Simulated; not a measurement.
**Phonons of LaZnGe in the AlB2 type**

Question: is the lattice of LaZnGe in the AlB2 type stable, and if so, what are its coupling constant and resistivity?

Method: DFT PBEsol, scalar-relativistic, plane waves, PAW; PAW set soft_1.

The structure was built from a prototype and need not be the compound's stable phase.

## (1) Set-up

Symmetry: P-6m2, No. 187, hexagonal system. The conventional cell has a = 4.347 Å, b = 4.347 Å, c = 4.564 Å, α = 90.00°, β = 90.00°, γ = 120.00°. Nearest to La lie 6 Ge at 3.39 Å and 6 Zn at 3.39 Å. Ge has 3 Zn at 2.51 Å and 6 La at 3.39 Å nearest. Nearest to Zn lie 3 Ge at 2.51 Å and 6 La at 3.39 Å. Farther neighbours are not listed.

## (2) Relaxation

Lattice constant and positions set the bands and the force constants, so the cell is relaxed first.

input.yaml

```yaml
crystal:
  lattice:
    - [4.34701, 0.0, 0.0]
    - [-2.17351, 3.76462, 0.0]
    - [0.0, 0.0, 4.56437]
  atoms:
    - { symbol: La, position: [0.0, 0.0, 0.0] }
    - { symbol: Ge, position: [0.33333333, 0.66666667, 0.5] }
    - { symbol: Zn, position: [0.66666667, 0.33333333, 0.5] }
kpoints:
  mp_grid: { grid: [9, 9, 6] }
hamiltonian:
  xc: pbesol
  pseudopotentials: { kind: paw, paw: { folder: soft_1 }, xc_functional: pbe }
scf:
  occupations: { method: gaussian, width: 0.1 }
output:
  forces: true
  stress: true
  eigenvalues: true
relax:
  adjacent_minimum: "off"
  f_tol: 0.005
  max_steps: 80
  cell: { stress_tol: 0.05 }
```

Launch:

```sh
dft run input.yaml --threads 4 --pin off --max-ram 12288MiB --backend cpu --events-out ev --progress --plain --runs-dir out
```

Numbers of over 12 decimals in the logs are rounded to 6 here.

What it wrote:

```text
Engine: dft, x86_64-unknown-linux-gnu
Pseudopotentials: kind: paw
Pseudopotential: La, paw, valence charge 11, recommended cutoff 420 eV (normal), soft_1/La.paw
Pseudopotential: Ge, paw, valence charge 14, recommended cutoff 420 eV (normal), soft_1/Ge.paw
Pseudopotential: Zn, paw, valence charge 12, recommended cutoff 420 eV (normal), soft_1/Zn.paw
Functional definition: PBEsol
  exchange = pbesol_x
  correlation = pbesol_c
Crystal: 3 atoms, lattice volume = 74.695 Å³
Basis set: ecut = 420 eV, 1461 PW (Γ), exchange–correlation on 60×60×64 points (8 copies of the dense FFT grid, shifted against one another)
Bands: 23, of which v1, the nominal top of the filled ones, is band 19 counted from 1 (18 counted from 0)
Symmetry: 12 space group operations
Space group: P-6m2 (ITA 187), of the structure as read, at distance tolerance 4.2e-5 Å
k-points: 48 of 486 (time reversal used)
Non-local potential: La, projectors of the file, l = 0: 3, l = 1: 2, l = 2: 2, l = 3: 3
Non-local potential: Ge, projectors of the file, l = 0: 2, l = 1: 2, l = 2: 3, l = 3: 1
Non-local potential: Zn, projectors of the file, l = 0: 2, l = 1: 2, l = 2: 3, l = 3: 1
PAW form: soft (Blöchl's): semilocal exchange-correlation on the pseudo side does not see the compensation charge
PAW frozen core: La, regenerated for the run's functional, and the local potential with it (the file was generated under x = pbe(κ = 0.804, μ = 0.219515), c = pbe(β = 0.066725))
PAW frozen core: Ge, regenerated for the run's functional, and the local potential with it (the file was generated under x = pbe(κ = 0.804, μ = 0.219515), c = pbe(β = 0.066725))
PAW frozen core: Zn, regenerated for the run's functional, and the local potential with it (the file was generated under x = pbe(κ = 0.804, μ = 0.219515), c = pbe(β = 0.066725))
PAW one-centre angular grid: La, 590 points (default); XC on 64 Gauss nodes
PAW one-centre angular grid: Ge, 590 points (default); XC on 64 Gauss nodes
PAW one-centre angular grid: Zn, 590 points (default); XC on 64 Gauss nodes
Initial density: superposition of atomic densities (chi_scale 0.1, normalization cell, long waves kept (reshape's long-wave potential 0.00 eV rms))
Initial wavefunctions: pseudopotential atomic-orbital guess
Functional: x = pbesol(κ = 0.804, μ = 0.123457), c = pbesol(β = 0.046)
SCF iter   1: F=—  HF=-13698.833000 eV  |F-HF|=—  |Δ(HF+E_count)|=         —  Δρ=6.43e-2  dr2=3.93e0  ethr=3.10e-3  ⟨swp⟩=5.1  Hψ=4842  notcnv=0
preconditioner: auto → Kerker (q_TF=auto, 2.427 Å⁻¹)  [metal: Δε(μ)=0.031 eV  Ē_g=11.843 eV  σ=0.100 eV  W_gap=0.18  n_scr=20 (ndim 8)  ℏωp=25.4 eV  f_vac=0.000  D(μ)=2.34/eV (n_scr^D=20)]
SCF iter   2: F=—  HF=-13698.090554 eV  |F-HF|=—  |Δ(HF+E_count)|=   7.42e-1  Δρ=2.96e-2  dr2=5.01e-1  ethr=3.10e-3  ⟨swp⟩=3.0  Hψ=2712  notcnv=0  defer=5
SCF iter   3: F=—  HF=-13697.913984 eV  |F-HF|=—  |Δ(HF+E_count)|=   1.77e-1  Δρ=1.47e-2  dr2=2.85e-1  ethr=1.35e-3  ⟨swp⟩=2.0  Hψ=2117  notcnv=0  defer=5
SCF iter   4: F=—  HF=-13697.845455 eV  |F-HF|=—  |Δ(HF+E_count)|=   6.85e-2  Δρ=6.35e-3  dr2=2.71e-2  ethr=7.71e-4  ⟨swp⟩=3.0  Hψ=1849  notcnv=0  defer=5
SCF iter   5: F=—  HF=-13697.845040 eV  |F-HF|=—  |Δ(HF+E_count)|=   4.15e-4  Δρ=3.14e-3  dr2=4.86e-3  ethr=7.33e-5  ⟨swp⟩=2.0  Hψ=2538  notcnv=0  defer=7
SCF iter   6: F=—  HF=-13697.844057 eV  |F-HF|=—  |Δ(HF+E_count)|=   9.82e-4  Δρ=8.01e-4  dr2=6.92e-4  ethr=1.31e-5  ⟨swp⟩=2.1  Hψ=1737  notcnv=0  defer=7
SCF iter   7: F=—  HF=-13697.843878 eV  |F-HF|=—  |Δ(HF+E_count)|=   1.79e-4  Δρ=4.35e-4  dr2=1.75e-4  ethr=1.87e-6  ⟨swp⟩=2.2  Hψ=1797  notcnv=0  defer=7
SCF iter   8: F=—  HF=-13697.843857 eV  |F-HF|=—  |Δ(HF+E_count)|=   2.09e-5  Δρ=8.97e-5  dr2=1.61e-5  ethr=4.73e-7  ⟨swp⟩=2.8  Hψ=1793  notcnv=0  defer=7
SCF iter   9: F=—  HF=-13697.843858 eV  |F-HF|=—  |Δ(HF+E_count)|=   2.49e-7  Δρ=2.19e-5  dr2=6.20e-7  ethr=4.35e-8  ⟨swp⟩=2.1  Hψ=1702  notcnv=0  defer=7
SCF iter  10: F=-13697.843857 eV  HF=-13697.843857 eV  |F-HF|=2.23e-8  |Δ(HF+E_count)|=   1.53e-7  Δρ=5.68e-6  dr2=3.77e-8  ethr=2.70e-10  ⟨swp⟩=8.1  Hψ=6532  notcnv=0
SCF 1 converged in 10 iterations: F = -13697.843857 eV  dr2 = 3.77e-8
  greatest PAW one-centre occupation: 0.998 electrons in one spin orbital (limit 2), on the Ge atom at site 1 (counted from 0), in its partial waves of l = 2
relax step   1: F+E_penalty+E_count = -13697.84385746 eV  Δ(F+E_penalty+E_count) = +0.000e0 eV  max|allowed force component| = 2.405e-16 eV/Å  Δτ_max = 0.0000 Å  P = -6.454 GPa  Ω = 74.695 Å³  (10 SCF iters, dr2 threshold 1.00e-7 eV, accepted)
Crystal: 3 atoms, lattice volume = 67.813 Å³
Basis set: ecut = 420 eV, 1317 PW (Γ), exchange–correlation on 60×60×64 points (8 copies of the dense FFT grid, shifted against one another)
Initial density: handed on by an earlier stage of this run
Initial wavefunctions: those handed on with the density
iter 1 solved again at ethr=1.54e-4 eV; its pass at ethr=3.10e-3 eV (dr2=5.70e-2 eV) is discarded
SCF iter   1: F=—  HF=-13698.030855 eV  |F-HF|=—  |Δ(HF+E_count)|=         —  Δρ=8.84e-3  dr2=5.90e-2  ethr=1.54e-4  ⟨swp⟩=2.0  Hψ=7557  notcnv=0
preconditioner: auto → Kerker (q_TF=auto, 2.466 Å⁻¹)  [metal: Δε(μ)=0.048 eV  Ē_g=14.054 eV  σ=0.100 eV  W_gap=0.26  n_scr=20 (ndim 8)  ℏωp=26.7 eV  f_vac=0.000  D(μ)=1.88/eV (n_scr^D=20)]
SCF iter   2: F=—  HF=-13698.018201 eV  |F-HF|=—  |Δ(HF+E_count)|=   1.27e-2  Δρ=3.42e-3  dr2=8.83e-3  ethr=1.54e-4  ⟨swp⟩=2.0  Hψ=1753  notcnv=0
SCF iter   3: F=—  HF=-13698.014990 eV  |F-HF|=—  |Δ(HF+E_count)|=   3.21e-3  Δρ=1.98e-3  dr2=5.53e-3  ethr=2.39e-5  ⟨swp⟩=2.0  Hψ=1791  notcnv=0
SCF iter   4: F=—  HF=-13698.013486 eV  |F-HF|=—  |Δ(HF+E_count)|=   1.50e-3  Δρ=1.03e-3  dr2=3.38e-4  ethr=1.49e-5  ⟨swp⟩=2.0  Hψ=1603  notcnv=0  defer=1
SCF iter   5: F=—  HF=-13698.013570 eV  |F-HF|=—  |Δ(HF+E_count)|=   8.43e-5  Δρ=2.94e-4  dr2=4.10e-5  ethr=9.13e-7  ⟨swp⟩=2.2  Hψ=1964  notcnv=0  defer=1
SCF iter   6: F=—  HF=-13698.013509 eV  |F-HF|=—  |Δ(HF+E_count)|=   6.13e-5  Δρ=7.65e-5  dr2=6.45e-6  ethr=1.11e-7  ⟨swp⟩=2.2  Hψ=1927  notcnv=0  defer=1
SCF iter   7: F=—  HF=-13698.013510 eV  |F-HF|=—  |Δ(HF+E_count)|=   1.55e-6  Δρ=5.30e-5  dr2=1.88e-6  ethr=1.74e-8  ⟨swp⟩=2.0  Hψ=1880  notcnv=0  defer=1
SCF iter   8: F=-13698.013510 eV  HF=-13698.013510 eV  |F-HF|=4.68e-8  |Δ(HF+E_count)|=   2.46e-7  Δρ=1.19e-5  dr2=1.29e-7  ethr=8.11e-10  ⟨swp⟩=6.0  Hψ=5986  notcnv=0
SCF 2 converged in 8 iterations: F = -13698.013510 eV  dr2 = 1.29e-7
relax step   2: F+E_penalty+E_count = -13698.01350995 eV  Δ(F+E_penalty+E_count) = -1.697e-1 eV  max|allowed force component| = 2.436e-16 eV/Å  Δτ_max = 0.0000 Å  P = -0.708 GPa  Ω = 67.813 Å³  energy of the carried Pulay correction = +1.254e-3 eV  (8 SCF iters, dr2 threshold 3.00e-7 eV, accepted)
Crystal: 3 atoms, lattice volume = 67.061 Å³
Basis set: ecut = 420 eV, 1293 PW (Γ), exchange–correlation on 60×60×64 points (8 copies of the dense FFT grid, shifted against one another)
iter 1 solved again at ethr=1.91e-6 eV; its pass at ethr=3.10e-3 eV (dr2=7.08e-4 eV) is discarded
SCF iter   1: F=—  HF=-13698.015240 eV  |F-HF|=—  |Δ(HF+E_count)|=         —  Δρ=1.06e-3  dr2=8.31e-4  ethr=1.91e-6  ⟨swp⟩=2.0  Hψ=7322  notcnv=0
preconditioner: auto → Kerker (q_TF=auto, 2.471 Å⁻¹)  [metal: Δε(μ)=0.028 eV  Ē_g=14.274 eV  σ=0.100 eV  W_gap=0.16  n_scr=20 (ndim 8)  ℏωp=26.8 eV  f_vac=0.000  D(μ)=1.92/eV (n_scr^D=20)]
SCF iter   2: F=—  HF=-13698.015054 eV  |F-HF|=—  |Δ(HF+E_count)|=   1.86e-4  Δρ=3.91e-4  dr2=1.23e-4  ethr=1.91e-6  ⟨swp⟩=2.0  Hψ=1503  notcnv=0
SCF iter   3: F=—  HF=-13698.015011 eV  |F-HF|=—  |Δ(HF+E_count)|=   4.37e-5  Δρ=2.31e-4  dr2=7.21e-5  ethr=3.32e-7  ⟨swp⟩=2.0  Hψ=1489  notcnv=0
SCF iter   4: F=—  HF=-13698.014992 eV  |F-HF|=—  |Δ(HF+E_count)|=   1.85e-5  Δρ=1.35e-4  dr2=5.60e-6  ethr=1.95e-7  ⟨swp⟩=2.0  Hψ=1562  notcnv=0
SCF iter   5: F=—  HF=-13698.014993 eV  |F-HF|=—  |Δ(HF+E_count)|=   1.34e-6  Δρ=3.36e-5  dr2=5.50e-7  ethr=1.51e-8  ⟨swp⟩=2.0  Hψ=1948  notcnv=0
SCF iter   6: F=-13698.014993 eV  HF=-13698.014993 eV  |F-HF|=2.58e-8  |Δ(HF+E_count)|=   8.64e-7  Δρ=1.04e-5  dr2=9.38e-8  ethr=8.11e-10  ⟨swp⟩=7.2  Hψ=6007  notcnv=0
SCF 3 converged in 6 iterations: F = -13698.014993 eV  dr2 = 9.38e-8
relax step   3: F+E_penalty+E_count = -13698.01499260 eV  Δ(F+E_penalty+E_count) = -1.483e-3 eV  max|allowed force component| = 2.375e-16 eV/Å  Δτ_max = 0.0000 Å  P = +0.143 GPa  Ω = 67.061 Å³  energy of the carried Pulay correction = +1.399e-3 eV  (6 SCF iters, dr2 threshold 3.00e-7 eV, accepted)
[...]
relax step   4: F+E_penalty+E_count = -13698.01502597 eV  Δ(F+E_penalty+E_count) = -3.337e-5 eV  max|allowed force component| = 1.110e-16 eV/Å  Δτ_max = 0.0000 Å  P = +0.003 GPa  Ω = 67.185 Å³  energy of the carried Pulay correction = +1.376e-3 eV  (5 SCF iters, dr2 threshold 6.02e-8 eV, accepted)
Basis set: ecut = 420 eV, 1293 PW (Γ), exchange–correlation on 60×60×60 points (8 copies of the dense FFT grid, shifted against one another)
Initial wavefunctions: pseudopotential atomic-orbital guess (no wavefunctions were taken with the density)
iter 1 solved again at ethr=1.92e-7 eV; its pass at ethr=3.10e-3 eV (dr2=7.11e-5 eV) is discarded
SCF iter   1: F=—  HF=-13698.013729 eV  |F-HF|=—  |Δ(HF+E_count)|=         —  Δρ=1.56e-4  dr2=5.75e-6  ethr=1.92e-7  ⟨swp⟩=3.0  Hψ=8717  notcnv=0
preconditioner: auto → Kerker (q_TF=auto, 2.470 Å⁻¹)  [metal: Δε(μ)=0.024 eV  Ē_g=14.294 eV  σ=0.100 eV  W_gap=0.14  n_scr=20 (ndim 8)  ℏωp=26.8 eV  f_vac=0.000  D(μ)=1.91/eV (n_scr^D=20)]
SCF iter   2: F=—  HF=-13698.013739 eV  |F-HF|=—  |Δ(HF+E_count)|=   1.00e-5  Δρ=2.52e-4  dr2=2.05e-5  ethr=1.55e-8  ⟨swp⟩=2.0  Hψ=1912  notcnv=0
SCF iter   3: F=—  HF=-13698.013737 eV  |F-HF|=—  |Δ(HF+E_count)|=   1.86e-6  Δρ=2.32e-5  dr2=1.86e-7  ethr=1.55e-8  ⟨swp⟩=2.0  Hψ=1512  notcnv=0
SCF iter   4: F=—  HF=-13698.013736 eV  |F-HF|=—  |Δ(HF+E_count)|=   1.44e-6  Δρ=1.61e-5  dr2=3.77e-8  ethr=5.03e-10  ⟨swp⟩=2.3  Hψ=1999  notcnv=0
SCF iter   5: F=—  HF=-13698.013736 eV  |F-HF|=—  |Δ(HF+E_count)|=   2.10e-7  Δρ=8.32e-6  dr2=2.23e-8  ethr=1.02e-10  ⟨swp⟩=2.0  Hψ=1947  notcnv=0
SCF iter   6: F=—  HF=-13698.013736 eV  |F-HF|=—  |Δ(HF+E_count)|=   7.44e-9  Δρ=1.43e-6  dr2=9.42e-10  ethr=6.03e-11  ⟨swp⟩=2.0  Hψ=1921  notcnv=0
SCF iter   7: F=—  HF=-13698.013736 eV  |F-HF|=—  |Δ(HF+E_count)|=  1.27e-10  Δρ=1.86e-7  dr2=3.36e-11  ethr=2.55e-12  ⟨swp⟩=2.0  Hψ=1954  notcnv=0
SCF iter   8: F=-13698.013736 eV  HF=-13698.013736 eV  |F-HF|=5.46e-12  |Δ(HF+E_count)|=  1.82e-12  Δρ=5.19e-8  dr2=3.09e-12  ethr=1.00e-12  ⟨swp⟩=6.0  Hψ=5411  notcnv=0
SCF 5 converged in 8 iterations: F = -13698.013736 eV  dr2 = 3.09e-12
relax step   5: F+E_penalty+E_count = -13698.01373576 eV  Δ(F+E_penalty+E_count) = +1.290e-3 eV  max|allowed force component| = 7.710e-17 eV/Å  Δτ_max = 0.0000 Å  P = -0.003 GPa  Ω = 67.185 Å³  stress off target by 9.98e-3 GPa  SCF on the basis re-selected at this cell (its energy is not comparable with the rows above)  (8 SCF iters)
basis re-selected at this cell: Δ(F+E_penalty+E_count) = +1.290e-3 eV, ΔP = -0.005 GPa vs the last step (what re-selecting the basis moved, of the pressure what is left beyond the Pulay correction that the steps carried, after the strain that the cell walked since its last selection, with what the two solves' SCF thresholds leave and, on support functions, any second-order correction that the steps lacked; it is no measure of the basis error at this ecutwfc). The dense FFT grid was sized anew with the basis: this SCF ran on 30×30×30 points, the steps before it on 30×30×32, so part of this shift can come from that change (see relax.cell in the input reference). [rest of the remark cut]
SCF converged after 8 iterations
Free energy (F): -13698.013736 eV
Harris-Foulkes:  -13698.013736 eV  (|F-HF|=5.46e-12)
Internal energy: -13698.004205 eV  (E = F + TS)
E sigma→0 (E₀):  -13698.008970 eV
Entropy (-TS):   -0.009531 eV (-3.177 meV/atom)
Fermi energy:    11.147375 eV
--- Per-component energies (eV) ---
  E_band       = -91.461738
  E_kinetic    = 428.503335
  E_local      = -4521.095827  (includes V_loc(G=0)·N_el)
  E_nonlocal   = 1124.198307
  E_hartree    = 1961.255312
  E_xc         = -292.576224
  E_vxc        = -263.667729  (∫ρ·V_xc dr)
  E_paw        = -9158.545053  (= ΣΔE_a)
  E_vpaw       = -781.910187  (= ΣTr[D̂ρ^β])
  E_aug_tail   = -0.000238  (compensation charges beyond the density's cutoff)
  E_ewald      = -3241.628148
  E_core_change = 1.884330  (= ΣΔE_core)
  E_smearing   = -0.009531  (= −TS)
  E_closure    = 0.000000  (closes the sum)
  Σ components = -13698.013736   (vs F -13698.013736, Δ=0.00e0)
--- Forces (eV/Å), atoms counted from 1 ---
  atom   1  La     0.00000000    -0.00000000    -0.00000000
  atom   2  Ge     0.00000000     0.00000000    -0.00000000
  atom   3  Zn    -0.00000000    -0.00000000     0.00000000
  max |Σ_I F_I| component: 1.02e-16 eV/Å
--- Stress (GPa, compression-positive) ---
        0.001031      -0.000000      -0.000000
       -0.000000       0.001031      -0.000000
       -0.000000      -0.000000      -0.009983
  P = ⅓ Tr σ = -0.0026 GPa (-0.026 kbar)
--- Band table (eV; the first three rows and the last of 48) ---
  k-point 0: bands = [... 15 lower, 10.2948, 10.2948, 10.8260, 10.8417, 11.5752, 13.0582, 13.0582, 13.3014]
  k-point 1: bands = [... 15 lower, 9.4611, 10.4646, 10.4646, 11.6507, 11.9645, 12.8912, 12.8912, 13.2715]
  k-point 2: bands = [... 15 lower, 8.0865, 10.8894, 10.8894, 12.2686, 12.4355, 12.4355, 12.7332, 13.1272]
  k-point 47: bands = [... 15 lower, 5.7789, 9.1583, 9.8706, 11.0387, 13.1315, 13.2252, 13.2858, 13.3228]
--- Relaxed structure (4 steps of the walk, 4 accepted, 1 SCFs on fresh bases) ---
  F+E_penalty+E_count = -13698.01373576 eV   max|allowed force component| = 7.710e-17 eV/Å   (the final SCF, on the basis selected at the relaxed cell)
  cell:  # Å, volume = 67.1850 Å³
    - [4.236534, 2.813387440529122e-6, 0]
    - [-2.118270, 3.668945, 5.463937384853792e-18]
    - [0, 6.624689299606955e-18, 4.322350]
  atoms:
    - { symbol: La, position: [0, 0, 0] }
    - { symbol: Ge, position: [0.333333, 0.666667, 0.500000] }
    - { symbol: Zn, position: [0.666667, 0.333333, 0.500000] }
```

Elapsed: 18 s, on 4 threads of Intel Xeon Platinum 8259CL at 2.50GHz (Skylake/Cascade Lake), shared host; peak memory 0.58 GiB.

The steps of the relaxation:

| step | energy less that of the first step (eV) | largest force component (eV/Å) | pressure (GPa) | volume (Å³) |
| --- | --- | --- | --- | --- |
| 1 | 0.0000 | 0.0000 | -6.45 | 74.70 |
| 2 | -0.1697 | 0.0000 | -0.71 | 67.81 |
| 3 | -0.1711 | 0.0000 | 0.14 | 67.06 |
| 4 | -0.1712 | 0.0000 | 0.00 | 67.18 |
| 5* | -0.1699 | 0.0000 | 0.00 | 67.18 |

Relaxation steps marked * repeat the geometry before them on a plane-wave basis chosen anew for their cell, so energy and pressure can jump there.

The run keeps the 12 symmetry operations that it works with, so distortions that break them were not tested.

| conventional cell, symmetrised | before | after | change |
| --- | --- | --- | --- |
| a (Å) | 4.347 | 4.237 | -2.5 % |
| b (Å) | 4.347 | 4.237 | -2.5 % |
| c (Å) | 4.564 | 4.322 | -5.3 % |
| volume (Å³/atom) | 24.90 | 22.39 | -10.1 % |

Final coordinates:

```cif
data_structure
_symmetry_space_group_name_H-M 'P 1'
_symmetry_Int_Tables_number 1
_cell_length_a 4.2365
_cell_length_b 4.2365
_cell_length_c 4.3223
_cell_angle_alpha 90.000
_cell_angle_beta 90.000
_cell_angle_gamma 120.000
_cell_volume 67.18
loop_
_atom_site_label
_atom_site_type_symbol
_atom_site_fract_x
_atom_site_fract_y
_atom_site_fract_z
_atom_site_occupancy
La1 La 0.00000 0.00000 0.00000 1
Ge2 Ge 0.33333 0.66667 0.50000 1
Zn3 Zn 0.66667 0.33333 0.50000 1
```

Numbers from this step:

```
pressure          : -0.002641 GPa
volume per atom   : 22.39 Å³/atom
metallic on mesh  : yes
gap on the k-mesh : 0 eV
```

The largest force is now zero by symmetry and the largest stress component 0.0100 GPa.

## (3) Relaxation

The relaxation is repeated from the new cell as a check.

input.yaml, the sections that differ from step 2:

```yaml
crystal:
  lattice:
    - [4.2365344642, 2.8134e-06, 0.0]
    - [-2.1182696686, 3.6689450633, 0.0]
    - [0.0, 0.0, 4.3223495306]
  atoms:
    - { symbol: La, position: [0.0, 0.0, 0.0] }
    - { symbol: Ge, position: [0.3333333333, 0.6666666667, 0.5] }
    - { symbol: Zn, position: [0.6666666667, 0.3333333333, 0.5] }
kpoints:
  mp_grid: { grid: [9, 9, 8] }
# hamiltonian, scf, output, relax: as in step 2
```

What it wrote:

```text
[the first part of the log is left out]
  E_paw        = -9158.540877  (= ΣΔE_a)
  E_vpaw       = -781.902712  (= ΣTr[D̂ρ^β])
  E_aug_tail   = -0.000238  (compensation charges beyond the density's cutoff)
  E_ewald      = -3241.628148
  E_core_change = 1.884330  (= ΣΔE_core)
  E_smearing   = -0.010240  (= −TS)
  E_closure    = 0.000000  (closes the sum)
  Σ components = -13698.013752   (vs F -13698.013752, Δ=0.00e0)
[...]
--- Stress (GPa, compression-positive) ---
        0.007951       0.000000      -0.000000
        0.000000       0.007951      -0.000000
       -0.000000      -0.000000      -0.020460
  P = ⅓ Tr σ = -0.0015 GPa (-0.015 kbar)
--- Band table (eV; the first three rows and the last of 60) ---
[...]
--- Relaxed structure (1 steps of the walk, 1 accepted, 1 SCFs on fresh bases) ---
[...]
cell:  # Å, volume = 67.1850 Å³
    - [4.236534, 2.8134139309734297e-6, 0.0]
    - [-2.118270, 3.668945, 0.0]
    - [0.0, 0.0, 4.3223495306]
  atoms:
    - { symbol: La, position: [0.0, 0.0, 0.0] }
    - { symbol: Ge, position: [0.333333, 0.666667, 0.500000] }
    - { symbol: Zn, position: [0.666667, 0.333333, 0.500000] }
```

The job ended after 6.2 s (4 threads; peak memory 0.5 GiB).

Little changed from the start: no atom moved by 0.005 Å and no cell edge by 0.1 %.

This step gave:

```
pressure : -0.001519 GPa
```

The largest force is now zero by symmetry and the largest stress component 0.020 GPa.

## (4) Relaxing tightly for phonons

No force is left; the cell is relaxed once more with another smearing and tight thresholds.

input.yaml, the sections that differ from step 3:

```yaml
kpoints:
  mp_grid: { grid: [9, 9, 6] }
scf:
  occupations: { method: methfessel_paxton, width: 0.2 }
relax:
  adjacent_minimum: "off"
  f_tol: 0.001
  max_steps: 60
  cell: { stress_tol: 0.01 }
# crystal, hamiltonian, output: as in step 3
```

What it wrote:

```text
[the first part of the log is left out]
  E_paw        = -9158.543766  (= ΣΔE_a)
  E_vpaw       = -781.909160  (= ΣTr[D̂ρ^β])
  E_aug_tail   = -0.000238  (compensation charges beyond the density's cutoff)
  E_ewald      = -3241.628571
  E_core_change = 1.884330  (= ΣΔE_core)
  E_smearing   = -0.000261  (= −TS)
  E_closure    = -0.000000  (closes the sum)
  Σ components = -13698.007243   (vs F -13698.007243, Δ=0.00e0)
[...]
--- Stress (GPa, compression-positive) ---
       -0.001906       0.000000      -0.000000
        0.000000      -0.001906       0.000000
       -0.000000       0.000000      -0.000262
  P = ⅓ Tr σ = -0.0014 GPa (-0.014 kbar)
--- Band table (eV; the first three rows and the last of 48) ---
[...]
--- Relaxed structure (2 steps of the walk, 2 accepted, 1 SCFs on fresh bases) ---
[...]
cell:  # Å, volume = 67.1821 Å³
    - [4.236328, 2.813276784811364e-6, 0]
    - [-2.118166, 3.668766, 0]
    - [0, 0, 4.322586]
  atoms:
    - { symbol: La, position: [0, 0, 0] }
    - { symbol: Ge, position: [0.333333, 0.666667, 0.500000] }
    - { symbol: Zn, position: [0.666667, 0.333333, 0.500000] }
```

Wall time 8.2 s (4 threads); peak memory 0.49 GiB; 30 s of CPU time.

Little changed from the start: no atom moved by 0.005 Å and no cell edge by 0.1 %.

Numbers from this step:

```yaml
pressure: -0.001358 GPa
```

The largest force is now zero by symmetry and the largest stress component 0.0019 GPa, small enough for phonons.

[end of part 1 of 2]

[Logs are printed without paths, hosts, clocks, repeated set-up lines and the standing remarks that a program may print on its own settings, such as how far it seeks lower states.]

[Hosts, paths, dates, database ids (printed as entryN), source tags and the programs' standing remarks are cut or masked in the printed files.]
